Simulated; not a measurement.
# MgF2(100) slab (72 atoms): geometry optimisation

How does MgF2(100) slab (72 atoms) relax, and what do bonds, charges and levels look like afterwards?

Program: an electronic-structure code. Level of theory: Kohn-Sham DFT, LDA, PAW (set soft_2), plane waves. Results are calculated unless marked as measured.

## Step 1: Set-up

The cell holds 72 atoms: 24 Mg and 48 F. Cell: a = 9.156 Å, b = 9.242 Å, c = 18.752 Å, α = 90.0°, β = 90.0°, γ = 90.0°. It derives from MgF2 (rutile). Rutile MgF2 (cell 4.621, 4.621, 3.052, 90, 90, 90), (100) slab of 2 repeat layers, 3 x 2 surface cells, 10 Å of vacuum; atoms within 2.77 Å of the bottom held; every coordinate displaced by a Gaussian of 0.07 Å. Vacuum lies along c.

What the set-up can't give: The Brillouin zone is sampled at Γ only, in a cell whose shortest periodic width is 9 Å.

## Step 2: Single point at the start

The forces at the start show how far the geometry lies from a minimum of this functional.

input.yaml

```yaml
crystal:
  lattice:
    - [9.156, 0.0, 0.0]
    - [0.0, 9.242, 0.0]
    - [0.0, 0.0, 18.75217]
  atoms:
    - { symbol: Mg, position: [0.00838, 0.49837, 0.31221] }
    - { symbol: Mg, position: [0.16977, 0.2557, 0.43635] }
    - { symbol: F, position: [0.00612, 0.34844, 0.38659] }
    - { symbol: F, position: [0.00577, 0.15218, 0.47898] }
    - { symbol: F, position: [0.16934, 0.09071, 0.35929] }
    - { symbol: F, position: [0.16111, 0.3941, 0.2686] }
    - { symbol: Mg, position: [0.00893, 0.49428, 0.55742] }
    - { symbol: Mg, position: [0.16497, 0.24141, 0.68469] }
    - { symbol: F, position: [0.0046, 0.34534, 0.6406] }
    - { symbol: F, position: [0.00063, 0.15843, 0.73525] }
    - { symbol: F, position: [0.16877, 0.09593, 0.60493] }
    - { symbol: F, position: [0.17539, 0.41977, 0.51515] }
    - { symbol: Mg, position: [0.32996, 0.502, 0.3159] }
    - { symbol: Mg, position: [0.50719, 0.24858, 0.43439] }
    - { symbol: F, position: [0.33098, 0.34874, 0.39058] }
    - { symbol: F, position: [0.33575, 0.1583, 0.48499] }
    - { symbol: F, position: [0.51207, 0.10226, 0.3618] }
    - { symbol: F, position: [0.50496, 0.40845, 0.27652] }
    - { symbol: Mg, position: [0.34747, 0.51244, 0.56249] }
    - { symbol: Mg, position: [0.51104, 0.25751, 0.67979] }
    - { symbol: F, position: [0.3367, 0.35606, 0.63736] }
    - { symbol: F, position: [0.33626, 0.14825, 0.73418] }
    - { symbol: F, position: [0.49501, 0.10735, 0.61501] }
    - { symbol: F, position: [0.4964, 0.39914, 0.51308] }
    - { symbol: Mg, position: [0.64654, 0.50614, 0.31781] }
    - { symbol: Mg, position: [0.83826, 0.2481, 0.44031] }
    - { symbol: F, position: [0.66542, 0.34793, 0.3841] }
    - { symbol: F, position: [0.67574, 0.15552, 0.49014] }
    - { symbol: F, position: [0.84768, 0.10206, 0.37063] }
    - { symbol: F, position: [0.82639, 0.40394, 0.25845] }
    - { symbol: Mg, position: [0.65824, 0.49578, 0.56376] }
    - { symbol: Mg, position: [0.82366, 0.24624, 0.6865] }
    - { symbol: F, position: [0.65841, 0.35029, 0.63346] }
    - { symbol: F, position: [0.66759, 0.15087, 0.72748] }
    - { symbol: F, position: [0.82879, 0.10159, 0.61198] }
    - { symbol: F, position: [0.82033, 0.40527, 0.5184] }
    - { symbol: Mg, position: [0.99961, 0.98328, 0.32053] }
    - { symbol: Mg, position: [0.15773, 0.75239, 0.43771] }
    - { symbol: F, position: [0.99793, 0.84887, 0.39653] }
    - { symbol: F, position: [0.00884, 0.65655, 0.48338] }
    - { symbol: F, position: [0.16415, 0.60348, 0.36463] }
    - { symbol: F, position: [0.16721, 0.90186, 0.26609] }
    - { symbol: Mg, position: [0.98766, 0.9935, 0.56292] }
    - { symbol: Mg, position: [0.16432, 0.74103, 0.68143] }
    - { symbol: F, position: [0.00621, 0.82724, 0.63775] }
    - { symbol: F, position: [0.0032, 0.65058, 0.73588] }
    - { symbol: F, position: [0.17177, 0.59367, 0.60553] }
    - { symbol: F, position: [0.14333, 0.88715, 0.51067] }
    - { symbol: Mg, position: [0.33249, 0.00737, 0.31896] }
    - { symbol: Mg, position: [0.49278, 0.7421, 0.43624] }
    - { symbol: F, position: [0.33852, 0.84131, 0.39746] }
    - { symbol: F, position: [0.33761, 0.65614, 0.48481] }
    - { symbol: F, position: [0.5015, 0.58798, 0.36119] }
    - { symbol: F, position: [0.49971, 0.9111, 0.26541] }
    - { symbol: Mg, position: [0.34178, 0.98151, 0.56138] }
    - { symbol: Mg, position: [0.51552, 0.74431, 0.68541] }
    - { symbol: F, position: [0.33843, 0.85825, 0.63444] }
    - { symbol: F, position: [0.33235, 0.64909, 0.74069] }
    - { symbol: F, position: [0.50126, 0.60295, 0.605] }
    - { symbol: F, position: [0.49453, 0.90554, 0.51178] }
    - { symbol: Mg, position: [0.66159, 0.99888, 0.31655] }
    - { symbol: Mg, position: [0.83366, 0.74866, 0.43599] }
    - { symbol: F, position: [0.67023, 0.85841, 0.39504] }
    - { symbol: F, position: [0.67526, 0.65203, 0.49133] }
    - { symbol: F, position: [0.8425, 0.60365, 0.36199] }
    - { symbol: F, position: [0.84891, 0.90018, 0.26559] }
    - { symbol: Mg, position: [0.67087, 0.98479, 0.5643] }
    - { symbol: Mg, position: [0.84649, 0.75727, 0.6877] }
    - { symbol: F, position: [0.68414, 0.85812, 0.64417] }
    - { symbol: F, position: [0.67169, 0.65176, 0.72601] }
    - { symbol: F, position: [0.82587, 0.59418, 0.60776] }
    - { symbol: F, position: [0.83634, 0.89737, 0.51562] }
kpoints:
  mp_grid: { grid: [1, 1, 1] }
hamiltonian:
  xc: lda
scf:
  occupations: { method: gaussian, width: 0.025 }
output:
  forces: true
```

Launch:

```console
dft run input.yaml --threads 4 --pin off --max-ram 8192MiB --backend cpu --events-out ev --progress --plain --runs-dir out
```

Numbers of over 12 decimals in the logs are rounded to 6 here.

Log:

```text
Engine: dft, aarch64-unknown-linux-gnu
Pseudopotentials: kind: paw
Pseudopotential: Mg, paw, valence charge 10, recommended cutoff 420 eV (normal), Mg.paw
Pseudopotential: F, paw, valence charge 7, recommended cutoff 420 eV (normal), F.paw
[... 3 lines on functional and potentials left out ...]
Crystal: 72 atoms, lattice volume = 1586.804 Å³
Basis set: ecut = 420 eV, 31075 PW (Γ)
Bands: 360, of which v1, the nominal top of the filled ones, is band 288 counted from 1 (287 counted from 0)
Symmetry: 1 space group operations
Space group: P1 (ITA 1), of the structure as read, at distance tolerance 1.2e-4 Å
k-points: 1
[... 7 lines on functional and potentials left out ...]
Initial density: superposition of atomic densities (neutral atoms: chi_scale 0, normalization atom), corrected by the library's trained network
Initial wavefunctions: pseudopotential atomic-orbital guess
Functional: x = slater, c = lda
SCF iter   1: F=—  HF=-83847.314242 eV  |F-HF|=—  |Δ(HF+E_count)|=         —  Δρ=1.37e-2  dr2=2.05e0  ethr=1.77e-3  ⟨swp⟩=7.0  Hψ=1569  notcnv=0  defer=31
preconditioner: auto → Resta (q_TF=auto, 2.304 Å⁻¹)  ε∞=2.1  [insulator: Δε(μ)=4.345 eV  Ē_g=17.247 eV  σ=0.025 eV  W_gap=1.00  n_scr=344 (ndim 8)  ℏωp=18.3 eV  f_vac=0.492  D(μ)=0.00/eV (n_scr^D=0)  ε∞_Penn≈2.1  vacuum switching on, ρ_ref=2.2e-2 e/Å³]
SCF iter   2: F=—  HF=-83846.645058 eV  |F-HF|=—  |Δ(HF+E_count)|=   6.69e-1  Δρ=3.98e-3  dr2=7.64e-2  ethr=3.55e-4  ⟨swp⟩=2.0  Hψ=601  notcnv=0  defer=67
SCF iter   3: F=—  HF=-83846.612721 eV  |F-HF|=—  |Δ(HF+E_count)|=   3.23e-2  Δρ=1.27e-3  dr2=1.76e-2  ethr=1.33e-5  ⟨swp⟩=3.0  Hψ=818  notcnv=0  defer=40
automatic band count: iteration 3 solves 333 bands in place of 360: the levels show a gap, and the empty bands left out lie too high to hold charge; the band table lists the bands solved (type scf.n_extra_bands for more)
SCF iter   4: F=—  HF=-83846.608676 eV  |F-HF|=—  |Δ(HF+E_count)|=   4.05e-3  Δρ=6.39e-4  dr2=3.74e-3  ethr=3.05e-6  ⟨swp⟩=2.0  Hψ=445  notcnv=0  defer=40
SCF iter   5: F=—  HF=-83846.607714 eV  |F-HF|=—  |Δ(HF+E_count)|=   9.61e-4  Δρ=1.91e-4  dr2=2.72e-4  ethr=6.50e-7  ⟨swp⟩=2.0  Hψ=448  notcnv=0  defer=40
SCF iter   6: F=—  HF=-83846.607695 eV  |F-HF|=—  |Δ(HF+E_count)|=   1.92e-5  Δρ=3.25e-5  dr2=8.48e-6  ethr=4.72e-8  ⟨swp⟩=3.0  Hψ=455  notcnv=0  defer=40
SCF iter   7: F=—  HF=-83846.608407 eV  |F-HF|=—  |Δ(HF+E_count)|=   7.12e-4  Δρ=1.57e-5  dr2=2.19e-6  ethr=1.47e-9  ⟨swp⟩=2.0  Hψ=652  notcnv=0  defer=40
SCF iter   8: F=-83846.608406 eV  HF=-83846.608406 eV  |F-HF|=2.38e-8  |Δ(HF+E_count)|=   2.33e-7  Δρ=2.32e-6  dr2=4.63e-8  ethr=1.74e-11  ⟨swp⟩=3.0  Hψ=1299  notcnv=0
SCF 1 converged in 8 iterations: F = -83846.608406 eV  dr2 = 4.63e-8
  greatest PAW one-centre occupation: 1.001 electrons in one spin orbital (limit 2), on the Mg atom at site 37 (counted from 0), in its partial waves of l = 1
SCF converged after 8 iterations
Free energy (F): -83846.608406 eV
Harris-Foulkes:  -83846.608406 eV  (|F-HF|=2.38e-8)
Internal energy: -83846.608406 eV  (E = F + TS)
E sigma→0 (E₀):  -83846.608406 eV
Fermi energy:    -0.002522 eV
--- Per-component energies (eV) ---
  E_band       = -13328.308336
  E_kinetic    = 11750.189800
  E_local      = -348649.683018  (includes V_loc(G=0)·N_el)
  E_nonlocal   = 5936.490447
  E_hartree    = 163656.879996
  E_xc         = -4457.245539
  E_vxc        = -5774.830981  (∫ρ·V_xc dr)
  E_paw        = -15516.528392  (= ΣΔE_a)
  E_vpaw       = -3904.288232  (= ΣTr[D̂ρ^β])
  E_aug_tail   = 0.097599  (compensation charges beyond the density's cutoff)
  E_ewald      = 103424.143114
  E_core_change = 9.047587  (= ΣΔE_core)
  E_smearing   = -0.000000  (= −TS)
  E_closure    = -0.000000  (closes the sum)
  Σ components = -83846.608406   (vs F -83846.608406, Δ=0.00e0)
--- Forces (eV/Å), atoms counted from 1 ---
  atom   1  Mg    -1.71868327    -1.34369966    -0.14984999
  atom   2  Mg    -0.00813793    -0.14927248     0.38072081
  atom   3  F     -0.21520678     0.13468885     0.52650696
  atom   4  F      0.10100573    -0.25397747     1.04300315
  atom   5  F     -0.29761546     0.97231309     0.65647861
  atom   6  F      0.87825039     1.27499710     0.38552600
  atom   7  Mg    -1.31781142     0.60160479     0.78093465
  atom   8  Mg     0.91517804    -1.12654724     0.09374467
  atom   9  F     -0.45374343     0.52331091    -0.38003551
  atom  10  F     -0.43585792     0.57567903    -0.51545271
  atom  11  F     -0.37310411    -0.40832498    -0.10227305
  atom  12  F      0.27091931    -1.29407008    -1.15508669
  atom  13  Mg    -0.46882294    -1.78185459    -0.08517094
  atom  14  Mg    -0.28419342     0.44121546     0.92405801
[...]
atom  71  F      0.63033440     0.41201830     0.37804388
  atom  72  F     -0.57695754    -0.18472977    -0.09057942
  max |Σ_I F_I| component: 3.19e-3 eV/Å
```

Wall time 12 s (4 threads of Arm Neoverse V1, shared host); peak memory 1.6 GiB; 45 s of CPU time.

Numbers from this run:

```
free energy            : -83846.6084 eV
free energy per atom   : -1164.5362 eV/atom
SCF cycles             : 8
r.m.s. force component : 0.9749 eV/Å
longest force          : 5.325 eV/Å
Fermi energy           : -0.002522 eV
```

The r.m.s. force component of 0.97 eV/Å sets the starting point.

Neighbours are counted within 2.58 Å (F-Mg).

Length of the force by element and coordination:

```
element  coordination  atoms  mean length of the force (eV/Å)  spread  least  most
      F           all     48                             1.24   0.649  0.378  3.57
      F             2     12                             1.47   0.503  0.786  2.32
      F             3     36                             1.16   0.674  0.378  3.57
     Mg           all     24                             1.91   0.993  0.409  5.33
     Mg             5     12                             2.30    1.08  0.811  5.33
     Mg             6     12                             1.52   0.710  0.409  3.27
```

## Step 3: Relaxation

The atoms are relaxed in the fixed cell, aiming at the force tolerance of the input.

Edit input.yaml of step 2 so:

```diff
@@ -15 +15,6 @@
   forces: true
+relax:
+  f_tol: 0.05
+  max_steps: 120
+  constraints:
+    - { sites: [0, 2, 4, 5, 12, 14, 16, 17, 24, 26, 28, 29, 36, 38, 40, 41, 48, 50, 52, 53, 60, 62, 64, 65], fix: xyz }
```

Log:

```text
[...]
Crystal: 72 atoms, lattice volume = 1586.804 Å³
Basis set: ecut = 420 eV, 31075 PW (Γ)
Bands: 360, of which v1, the nominal top of the filled ones, is band 288 counted from 1 (287 counted from 0)
Symmetry: 1 space group operations
[...]
k-points: 1
[...]
SCF iter   1: F=—  HF=-83847.314242 eV  |F-HF|=—  |Δ(HF+E_count)|=         —  Δρ=1.37e-2  dr2=2.05e0  ethr=1.77e-3  ⟨swp⟩=7.0  Hψ=1569  notcnv=0  defer=31
[...]
SCF iter   6: F=-83846.608405 eV  HF=-83846.608405 eV  |F-HF|=7.95e-9  |Δ(HF+E_count)|=   4.20e-5  Δρ=3.27e-5  dr2=8.53e-6  ethr=1.09e-8  ⟨swp⟩=3.0  Hψ=1381  notcnv=0
SCF 1 converged in 6 iterations: F = -83846.608405 eV  dr2 = 8.53e-6
[...]
relax step   1: F+E_penalty+E_count = -83846.60840515 eV  Δ(F+E_penalty+E_count) = +0.000e0 eV  max|allowed force component| = 2.758e0 eV/Å  Δτ_max = 0.0000 Å  (6 SCF iters, dr2 threshold 6.25e-5 eV, accepted)
[...]
relax step   2: F+E_penalty+E_count = -83849.11365703 eV  Δ(F+E_penalty+E_count) = -2.505e0 eV  max|allowed force component| = 1.890e0 eV/Å  Δτ_max = 0.1944 Å  (5 SCF iters, dr2 threshold 1.00e-4 eV, accepted)
[...]
relax step   3: F+E_penalty+E_count = -83851.12311183 eV  Δ(F+E_penalty+E_count) = -2.009e0 eV  max|allowed force component| = 1.428e-1 eV/Å  Δτ_max = 0.2000 Å  (6 SCF iters, dr2 threshold 1.00e-4 eV, accepted)
[...]
relax step   4: F+E_penalty+E_count = -83851.14393025 eV  Δ(F+E_penalty+E_count) = -2.082e-2 eV  max|allowed force component| = 4.438e-2 eV/Å  Δτ_max = 0.0615 Å  (7 SCF iters, accepted)
SCF converged after 7 iterations
Free energy (F): -83851.143930 eV
[...]
Internal energy: -83851.143930 eV  (E = F + TS)
E sigma→0 (E₀):  -83851.143930 eV
Fermi energy:    0.029742 eV
[...]
--- Forces (eV/Å), atoms counted from 1 ---
  atom   1  Mg    -1.69458864    -1.19668182    -0.19786029
  atom   2  Mg     0.00370087     0.00020841     0.01804885
  atom   3  F     -0.13254173     0.05954512     0.29435099
  atom   4  F     -0.00091191     0.00020026    -0.01513599
  atom   5  F     -0.43085809     0.97174683     0.67575471
  atom   6  F      0.85785621     1.24795008     0.40551246
  atom   7  Mg    -0.00134332    -0.00203139     0.04108949
  atom   8  Mg    -0.00017427     0.00487739     0.03960946
  atom   9  F     -0.00113026     0.01221162    -0.02602538
  atom  10  F      0.00076727    -0.00362417    -0.01581160
  atom  11  F      0.00118756    -0.00891061    -0.02124830
  atom  12  F     -0.00147160    -0.00445915    -0.01701000
  atom  13  Mg    -0.35036206    -1.63366530    -0.04926557
  atom  14  Mg    -0.00322249     0.00127456     0.01931511
[...]
atom  71  F     -0.00059230    -0.00623843    -0.02137109
  atom  72  F      0.00016314    -0.00121841    -0.01725912
  max |Σ_I F_I| component: 8.35e-3 eV/Å
--- Relaxed structure (4 steps of the walk, 4 accepted, 0 SCFs on fresh bases) ---
  F+E_penalty+E_count = -83851.14393025 eV   max|allowed force component| = 4.438e-2 eV/Å
  atoms:
    - { symbol: Mg, position: [0.00838, 0.49837, 0.312210] }
    - { symbol: Mg, position: [0.166440, 0.248479, 0.435112] }
    - { symbol: F, position: [0.00612, 0.348440, 0.386590] }
    - { symbol: F, position: [0.00299757, 0.155229, 0.484367] }
[...]
- { symbol: F, position: [0.834921, 0.898169, 0.512907] }
```

It took 38 s on 4 threads; peak memory 1.6 GiB.

Relaxation path:

```
step  energy less that of the first step (eV)  largest force component, free atoms (eV/Å)
   1                                   0.0000                          2.7583
   2                                  -2.5053                          1.8901
   3                                  -4.5147                          0.1428
   4                                  -4.5355                          0.0444
```

The atoms that moved most (Å):

```
atom      dx      dy      dz  length
 F58   0.033   0.294  -0.251   0.388
 F45  -0.030   0.312  -0.078   0.323
 F46  -0.012   0.268  -0.168   0.316
 F22  -0.002   0.260  -0.116   0.285
 F23   0.062  -0.033  -0.257   0.266
 F48   0.231   0.123   0.027   0.263
 F70  -0.025   0.258   0.013   0.259
Mg68  -0.100  -0.111  -0.205   0.254
```

The relaxation changed the energy by -63.0 meV/atom, and atoms moved by 0.15 Å r.m.s., 0.39 Å at most.

## Step 4: Structure statistics after relaxation

Bonds before and after, by the cutoffs listed below:

```
pair  bonds before  bonds after  mean before (Å)  mean after (Å)  spread before (Å)  spread after (Å)
F-Mg           132          132            1.992           1.973              0.102             0.068
```

Normalised to the volume that the atoms fill. g(r), total and by pair (bins of 0.2 Å):

```
r (Å)  total   F-F  F-Mg  Mg-Mg
 1.70   0.09  0.00  0.21   0.00
 1.90   3.67  0.00  8.27   0.00
 2.10   0.98  0.00  2.19   0.00
 2.30   0.08  0.06  0.13   0.00
 2.50   0.47  1.06  0.00   0.00
 2.70   1.37  3.09  0.00   0.00
 2.90   1.32  2.90  0.00   0.30
 3.10   0.98  1.48  0.00   2.83
 3.30   0.49  0.73  0.34   0.11
 3.50   1.32  0.29  1.46   4.83
 3.70   1.04  0.00  1.77   2.30
 3.90   0.68  1.06  0.47   0.00
 4.10   0.96  0.15  2.00   0.00
 4.30   0.18  0.10  0.32   0.00
 4.50   1.28  1.36  1.18   1.36
 4.70   1.74  1.05  2.66   0.81
 4.90   0.63  1.29  0.13   0.00
 5.10   0.91  2.06  0.00   0.00
 5.30   0.44  0.35  0.54   0.39
 5.50   1.41  1.25  0.97   3.84
 5.70   0.76  0.68  0.63   1.63
 5.90   0.84  0.27  1.60   0.07
 6.10   0.53  0.47  0.55   0.71
 6.30   0.21  0.17  0.24   0.22
 6.50   0.77  1.18  0.42   0.57
 6.70   0.61  0.73  0.64   0.00
 6.90   0.88  0.47  1.50   0.03
 7.10   1.26  1.49  1.09   1.07
```

Bonds by pair of elements; cutoffs follow the first minimum of g(r), held within bounds set by covalent radii, and pairs that aren't listed don't count as bonded:

```
pair A-B  cutoff (Å)  bonds  mean length (Å)  spread (Å)  shortest (Å)  B about A  A about B
    F-Mg        2.58    132             1.97       0.068          1.73       2.75        5.5
```

How many atoms have how many bonded neighbours:

```
element  mean   2   3   5   6
      F  2.75  12  36   0   0
     Mg   5.5   0   0  12  12
```

Bond angles (no mean is given where the spread exceeds 20°):

```
  angle  count  mean (°)  spread (°)
 F-Mg-F    300         -           -
Mg-F-Mg    120       118        14.3
```

Bond length by coordination (bonds to H left out):

```
element  coordination  atoms  mean bond length (Å)
      F             2     12                  1.95
      F             3     36                  1.98
     Mg             5     12                  1.97
     Mg             6     12                  1.97
```

First main peaks of g(r), for some of the pairs, lie near 2.80 Å (F-F) and 1.96 Å (F-Mg). With the cutoffs above, 75 % of F atoms have 3 and 50 % of Mg atoms have 5 and as many 6 bonded neighbours. Bonds at F atoms with 2 neighbours average 1.95 Å, against 1.98 Å at those with 3.

(Continued in part 2 of 2.)

[Logs are printed without paths, hosts, clocks, repeated set-up lines and the standing remarks that a program may print on its own settings, such as how far it seeks lower states.]

[Hosts, paths, dates, database ids (printed as entryN), source tags and the programs' standing remarks are cut or masked in the printed files.]
